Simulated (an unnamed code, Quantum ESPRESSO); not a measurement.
# 1T-CaF2, 1 layer: biaxial strain by an ASE script, part 2 of 2

Wanted: deformation of the bands of 1T-CaF2, 1 layer, driven from Python.

Quantum ESPRESSO 7.5; plane-wave DFT, PBE, GBRV ultrasoft pseudopotentials; geometry by the unnamed code with PAW datasets.

So far: Starting point; Geometry from the unnamed code.

### 3. The script

Under ESM bc1 levels count from the vacuum, or from the mean of the two vacuum levels where the sheet has a dipole, so band edges at unlike strains can be compared.

Level of this step: plane-wave DFT, PBE, GBRV ultrasoft pseudopotentials (Quantum ESPRESSO 7.5).

File run.py:

```python
import json
import numpy as np
from ase import Atoms
from ase.calculators.espresso import Espresso, EspressoProfile

profile = EspressoProfile(command='mpirun -n 2 pw.x -nk 2', pseudo_dir='../pseudo')
pseudopotentials = {'Ca': 'ca_pbe_v1.uspp.F.UPF', 'F': 'f_pbe_v1.4.uspp.F.UPF'}
system = {'ecutwfc': 40, 'ecutrho': 200, 'occupations': 'smearing', 'smearing': 'fd', 'degauss': 0.002}


def calculator(name, kpts, **extra):
    data = dict(control=dict(tprnfor=True, verbosity='high', disk_io='none'),
                system=system | extra,
                electrons=dict(conv_thr=1e-09, mixing_beta=0.4, mixing_mode='plain',
                               electron_maxstep=100))
    return Espresso(profile=profile, directory=name, pseudopotentials=pseudopotentials, kpts=kpts, input_data=data)


def centre(atoms):
    z = atoms.positions[:, 2]
    atoms.positions[:, 2] -= (z.max() + z.min()) / 2  # ESM wants the slab about z = 0
    return atoms

sheet = Atoms(
    ['F', 'Ca', 'F'],
    scaled_positions=[
        [0.6666666667, 0.3333333333, 0.4431511397],
        [0.0000000000, 0.0000000000, 0.5000000415],
        [0.3333333333, 0.6666666667, 0.5568488189]],
    cell=[
        [3.606950966822, 0.000000000000, 0.000000000000],
        [-1.803475483411, 3.123711167473, 0.000000000000],
        [0.000000000000, 0.000000000000, 16.837945229500]],
    pbc=True)

rows = []
for strain in [-0.03, -0.015, 0.0, 0.015, 0.03]:
    atoms = sheet.copy()
    atoms.set_cell(sheet.cell.array * [[1 + strain], [1 + strain], [1]], scale_atoms=True)
    atoms = centre(atoms)
    atoms.calc = calculator(f's{strain:+.3f}', (12, 12, 1), assume_isolated='esm', esm_bc='bc1', nbnd=16)
    energy = atoms.get_potential_energy()
    levels = np.array([atoms.calc.get_eigenvalues(kpt=i) for i in range(len(atoms.calc.get_ibz_k_points()))])
    top, bottom = levels[:, 11].max(), levels[:, 12].min()
    direct = (levels[:, 12] - levels[:, 11]).min()
    rows.append([strain, energy, top, bottom, direct])
    print(f'strain {strain:+.3f}: E = {energy:.5f} eV, valence top {top:.3f}, conduction bottom {bottom:.3f}, '
          f'gap {bottom - top:.3f}, least direct gap {direct:.3f} eV')

x, energy, top, bottom, direct = np.array(rows).T
area = np.linalg.norm(np.cross(*sheet.cell[:2]))
stiffness = np.polyfit(x, energy, 2)[0] / area * 16.0218  # C11 + C12, heights clamped
print(f'valence and conduction edges move by {np.polyfit(x, top, 1)[0]:.2f} and {np.polyfit(x, bottom, 1)[0]:.2f} eV per unit biaxial strain')
print(f'C11 + C12 with clamped heights: {stiffness:.1f} N/m')
json.dump(dict(rows=rows, stiffness=stiffness), open('result.json', 'w'))
```

The run is started by

```console
$ OMP_NUM_THREADS=1 python run.py
```

Output:

```text
strain -0.030: E = -2349.35628 eV, valence top -8.975, conduction bottom -1.585, gap 7.391, least direct gap 7.538 eV
strain -0.015: E = -2349.40350 eV, valence top -8.895, conduction bottom -1.659, gap 7.236, least direct gap 7.397 eV
strain +0.000: E = -2349.41929 eV, valence top -8.813, conduction bottom -1.731, gap 7.082, least direct gap 7.255 eV
strain +0.015: E = -2349.40728 eV, valence top -8.731, conduction bottom -1.801, gap 6.930, least direct gap 7.096 eV
strain +0.030: E = -2349.37071 eV, valence top -8.649, conduction bottom -1.870, gap 6.779, least direct gap 6.933 eV
valence and conduction edges move by 5.44 and -4.75 eV per unit biaxial strain
C11 + C12 with clamped heights: 88.2 N/m
```

The input that ASE wrote for the first run, and its log:

```
&CONTROL
   verbosity        = 'high'
   tprnfor          = .true.
   disk_io          = 'none'
   pseudo_dir       = '../pseudo'
/
&SYSTEM
   nbnd             = 16
   ecutwfc          = 40
   ecutrho          = 200
   occupations      = 'smearing'
   degauss          = 0.002
   smearing         = 'fd'
   assume_isolated  = 'esm'
   esm_bc           = 'bc1'
   ntyp             = 2
   nat              = 3
   ibrav            = 0
/
&ELECTRONS
   electron_maxstep = 100
   conv_thr         = 1e-09
   mixing_mode      = 'plain'
   mixing_beta      = 0.4
/
&IONS
/
&CELL
/
&FCP
/
&RISM
/
ATOMIC_SPECIES
F 18.998403163 f_pbe_v1.4.uspp.F.UPF
Ca 40.078 ca_pbe_v1.uspp.F.UPF

K_POINTS automatic
12 12 1  0 0 0

CELL_PARAMETERS angstrom
3.49874243781734 0.00000000000000 0.00000000000000
-1.74937121890867 3.02999983244881 0.00000000000000
0.00000000000000 0.00000000000000 16.83794522950000

ATOMIC_POSITIONS angstrom
F 1.7493712191 1.0099999440 -0.9572176475  
Ca 0.0000000000 0.0000000000 0.0000010473  
F -0.0000000002 2.0199998884 0.9572176475
```

```text
Program PWSCF v.7.5 starts
[citation notice left out]

     Parallel version (MPI & OpenMP), running on       2 processor cores
     Number of MPI processes:                 2
     Threads/MPI process:                     1

     MPI processes distributed on     1 nodes
[... 1 line left out ...]

Warning: card &CELL ignored
Warning: card &FCP ignored
Warning: card &RISM ignored

     Current dimensions of program PWSCF are:
     Max number of different atomic species (ntypx) = 10
     Max number of k-points (npk) =  40000
     Max angular momentum in pseudopotentials (lmaxx) =  4
     Message from routine setup:
     using ibrav=0 with symmetry is DISCOURAGED, use correct ibrav instead

     K-points division:     npool     =       2
     Subspace diagonalization in iterative solution of the eigenvalue problem:
     a serial algorithm will be used

     G-vector sticks info
     --------------------
     sticks:   dense  smooth     PW     G-vecs:    dense   smooth      PW
     Sum         595     475    151                57473    41055    6905

     Using Slab Decomposition

     bravais-lattice index     =            0
     lattice parameter (alat)  =       6.6117  a.u.
     unit-cell volume          =    1204.5928 (a.u.)^3
     number of atoms/cell      =            3
     number of atomic types    =            2
     number of electrons       =        24.00
     number of Kohn-Sham states=           16
     kinetic-energy cutoff     =      40.0000  Ry
     charge density cutoff     =     200.0000  Ry
     scf convergence threshold =      1.0E-09
     mixing beta               =       0.4000
     number of iterations used =            8  plain     mixing
     Exchange-correlation= SLA  PW   PBE  PBE
                           (   1   4   3   4   0   0   0)

     Effective Screening Medium Method
     =================================
     Boundary Conditions: Vacuum-Slab-Vacuum
     total charge in unit cell        =   0.0000
     grid points for fit at edges     =        4

[... 10 lines left out ...]
     PseudoPot. # 1 for F  read from file:
     ../pseudo/f_pbe_v1.4.uspp.F.UPF
     Pseudo is Ultrasoft, Zval =  7.0
     Generated by new atomic code, or converted to UPF format
     Using radial grid of  799 points,  4 beta functions with:
                l(1) =   0
                l(2) =   0
                l(3) =   1
                l(4) =   1
     Q(r) pseudized with  8 coefficients,  rinner =    0.950   0.950   0.950

     PseudoPot. # 2 for Ca read from file:
     ../pseudo/ca_pbe_v1.uspp.F.UPF
     Pseudo is Ultrasoft + core correction, Zval = 10.0
     Generated by new atomic code, or converted to UPF format
     Using radial grid of  845 points,  6 beta functions with:
                l(1) =   0
                l(2) =   0
                l(3) =   1
                l(4) =   1
                l(5) =   2
                l(6) =   2
[... 625 lines left out ...]

     End of self-consistent calculation

          k = 0.0000 0.0000 0.0000 (  5177 PWs)   bands (ev):

   -44.5117 -28.4389 -28.2953 -25.3876 -25.3876 -25.0029 -10.3668 -10.3668
   -10.2444  -9.1924  -9.1228  -9.1228  -1.5847  -0.6499   0.7881   0.7887

     occupation numbers
     1.0000   1.0000   1.0000   1.0000   1.0000   1.0000   1.0000   1.0000
     1.0000   1.0000   1.0000   1.0000   0.0000   0.0000   0.0000   0.0000

[... 108 lines left out ...]

     the Fermi energy is    -3.2534 ev

!    total energy              =    -172.67451658 Ry
     estimated scf accuracy    <          3.0E-10 Ry
     smearing contrib. (-TS)   =       0.00000000 Ry
     internal energy E=F+TS    =    -172.67451658 Ry

     The total energy is F=E-TS. E is the sum of the following terms:
     one-electron contribution =     280.87521935 Ry
     hartree contribution      =    -138.57192439 Ry
     xc contribution           =     -30.88539404 Ry
     ewald contribution        =    -284.09241749 Ry

     convergence has been achieved in  28 iterations

     negative rho (up, down):  2.043E-04 0.000E+00

     Forces acting on atoms (cartesian axes, Ry/au):

     atom    1 type  1   force =     0.00000000    0.00000000   -0.01383870
     atom    2 type  2   force =    -0.00000000    0.00000000    0.00000000
     atom    3 type  1   force =     0.00000000    0.00000000    0.01383870
     The non-local contrib.  to forces
     atom    1 type  1   force =     0.00000000    0.00000000    0.50257712
     atom    2 type  2   force =     0.00000000    0.00000000    0.00000000
     atom    3 type  1   force =    -0.00000000   -0.00000000   -0.50257712
     The ionic contribution  to forces
     atom    1 type  1   force =    -0.00000000    0.00000000  -31.89199948
     atom    2 type  2   force =    -0.00000000   -0.00000000    0.00002291
     atom    3 type  1   force =     0.00000000   -0.00000000   31.89197657
     The local contribution  to forces
     atom    1 type  1   force =    -0.00000002    0.00000002   31.37553502
     atom    2 type  2   force =    -0.00000000   -0.00000000   -0.00013275
     atom    3 type  1   force =     0.00000003   -0.00000001  -31.37553282
     The core correction contribution to forces
     atom    1 type  1   force =     0.00000000    0.00000000    0.00000000
     atom    2 type  2   force =     0.00000000    0.00000000    0.00000082
     atom    3 type  1   force =     0.00000000    0.00000000    0.00000000
     The Hubbard contrib.    to forces
     atom    1 type  1   force =     0.00000000    0.00000000    0.00000000
     atom    2 type  2   force =     0.00000000    0.00000000    0.00000000
     atom    3 type  1   force =     0.00000000    0.00000000    0.00000000
     The SCF correction term to forces
     atom    1 type  1   force =    -0.00000000    0.00000000    0.00003828
     atom    2 type  2   force =    -0.00000000   -0.00000000   -0.00000000
     atom    3 type  1   force =     0.00000000   -0.00000000   -0.00003828

     Total force =     0.019571     Total SCF correction =     0.000054
     Message from routine punch:
     Nothing written, as per user request (disk_io='none')

[... 1 line left out ...]

[... 1 line left out ...]

[... 1 line left out ...]

[... 3 lines left out ...]

[... 1 line left out ...]

[... 2 lines left out ...]

[... 1 line left out ...]

[... 1 line left out ...]

=------------------------------------------------------------------------------=
   JOB DONE.
=------------------------------------------------------------------------------=
```

Read from the output:

* biaxial stiffness: 88.20 N/m

The band edge from the vacuum level by biaxial strain:

```
biaxial strain (%)  valence top (eV)  conduction bottom (eV)
             -3.00             -8.98                   -1.58
             -1.50             -8.89                   -1.66
              0.00             -8.81                   -1.73
              1.50             -8.73                   -1.80
              3.00             -8.65                   -1.87
```

Table of gap by biaxial strain:

```
biaxial strain (%)  on the mesh (eV)  least direct (eV)
             -3.00              7.39               7.54
             -1.50              7.24               7.40
              0.00              7.08               7.25
              1.50              6.93               7.10
              3.00              6.78               6.93
```

The energy over the lowest by biaxial strain:

```
biaxial strain (%)  energy over the lowest (meV)
             -3.00                          63.0
             -1.50                          15.8
              0.00                             0
              1.50                          12.0
              3.00                          48.6
```

### 4. The script: vdW-DF-cx, GBRV ultrasoft

Level of this step: plane-wave DFT, vdW-DF-cx, GBRV ultrasoft pseudopotentials made under PBE (Quantum ESPRESSO 7.5). input_dft overrides the functional of the files.

run.py is the input of step 3 with these lines changed:

```diff
@@ -7,3 +7,3 @@
 pseudopotentials = {'Ca': 'ca_pbe_v1.uspp.F.UPF', 'F': 'f_pbe_v1.4.uspp.F.UPF'}
-system = {'ecutwfc': 40, 'ecutrho': 200, 'occupations': 'smearing', 'smearing': 'fd', 'degauss': 0.002}
+system = {'ecutwfc': 40, 'ecutrho': 200, 'input_dft': 'vdw-df-cx', 'occupations': 'smearing', 'smearing': 'fd', 'degauss': 0.002}
```

The run is started by

```console
$ OMP_NUM_THREADS=1 python run.py
```

Output:

```text
strain -0.030: E = -2347.67980 eV, valence top -9.041, conduction bottom -1.821, gap 7.220, least direct gap 7.365 eV
strain -0.015: E = -2347.70954 eV, valence top -8.958, conduction bottom -1.877, gap 7.081, least direct gap 7.239 eV
strain +0.000: E = -2347.70920 eV, valence top -8.873, conduction bottom -1.932, gap 6.941, least direct gap 7.112 eV
strain +0.015: E = -2347.68230 eV, valence top -8.789, conduction bottom -1.985, gap 6.803, least direct gap 6.971 eV
strain +0.030: E = -2347.63209 eV, valence top -8.704, conduction bottom -2.038, gap 6.666, least direct gap 6.821 eV
valence and conduction edges move by 5.61 and -3.61 eV per unit biaxial strain
C11 + C12 with clamped heights: 84.2 N/m
```

This step gave:

- biaxial stiffness: 84.17 N/m

Band edge from the vacuum level against biaxial strain:

```
biaxial strain (%)  valence top (eV)  conduction bottom (eV)
             -3.00             -9.04                   -1.82
             -1.50             -8.96                   -1.88
              0.00             -8.87                   -1.93
              1.50             -8.79                   -1.99
              3.00             -8.70                   -2.04
```

Gap against biaxial strain:

```
biaxial strain (%)  on the mesh (eV)  least direct (eV)
             -3.00              7.22               7.36
             -1.50              7.08               7.24
              0.00              6.94               7.11
              1.50              6.80               6.97
              3.00              6.67               6.82
```

The energy over the lowest by biaxial strain:

```
biaxial strain (%)  energy over the lowest (meV)
             -3.00                          29.7
             -1.50                             0
              0.00                         0.339
              1.50                          27.2
              3.00                          77.4
```

### 5. A check by hand

Under equal strain ε in the plane, E = A (C11 + C12) ε². From the points at ±1.5 %: d²E/dε² = (15.80 + 12.02 − 2 × 0.00) meV / 0.015² = 124 eV, and 124/(2 × 11.267 Å²) × 16.02 = 88 N/m.

### 6. Summary of results

| Item | Value |
| --- | --- |
| C11 + C12, heights clamped, PBE, GBRV ultrasoft | 88 N/m |
| gap on the mesh at zero strain, PBE, GBRV ultrasoft | 7.08 eV |
| valence top below the vacuum at zero strain, PBE, GBRV ultrasoft | 8.81 eV |
| shift of the valence top per unit biaxial strain, PBE, GBRV ultrasoft | 5.4 eV |
| shift of the conduction bottom per unit biaxial strain, PBE, GBRV ultrasoft | -4.8 eV |
| C11 + C12, heights clamped, vdW-DF-cx, GBRV ultrasoft (made under PBE) | 84 N/m |
| gap on the mesh at zero strain, vdW-DF-cx, GBRV ultrasoft (made under PBE) | 6.94 eV |
| valence top below the vacuum at zero strain, vdW-DF-cx, GBRV ultrasoft (made under PBE) | 8.87 eV |
| shift of the valence top per unit biaxial strain, vdW-DF-cx, GBRV ultrasoft (made under PBE) | 5.6 eV |
| shift of the conduction bottom per unit biaxial strain, vdW-DF-cx, GBRV ultrasoft (made under PBE) | -3.6 eV |

What this shows: The sheet's biaxial stiffness comes to 88 N/m and its gap at zero strain to 7.08 eV (PBE, GBRV ultrasoft). From −3 % to +3 % the gap on the mesh goes from 7.39 to 6.78 eV; it is indirect at every strain. Heights are clamped under strain, which makes a sheet with several atomic planes too stiff. Zero strain is the PBE cell; under vdW-DF-cx the energy is lowest near -0.7 %, so its stiffness is taken away from its own minimum. Semilocal gaps are too small.

[Logs are printed without paths, hosts, clocks, repeated set-up lines and the standing remarks that a program may print on its own settings, such as how far it seeks lower states.]

[Hosts, paths, dates, database ids (printed as entryN), source tags and the programs' standing remarks are cut or masked in the printed files.]

[Maps of the electrostatic potential energy from the unnamed code leave out the sawtooth potential of an applied field or a dipole correction, so their vacuum need not be flat; planar profiles and work functions include it.]
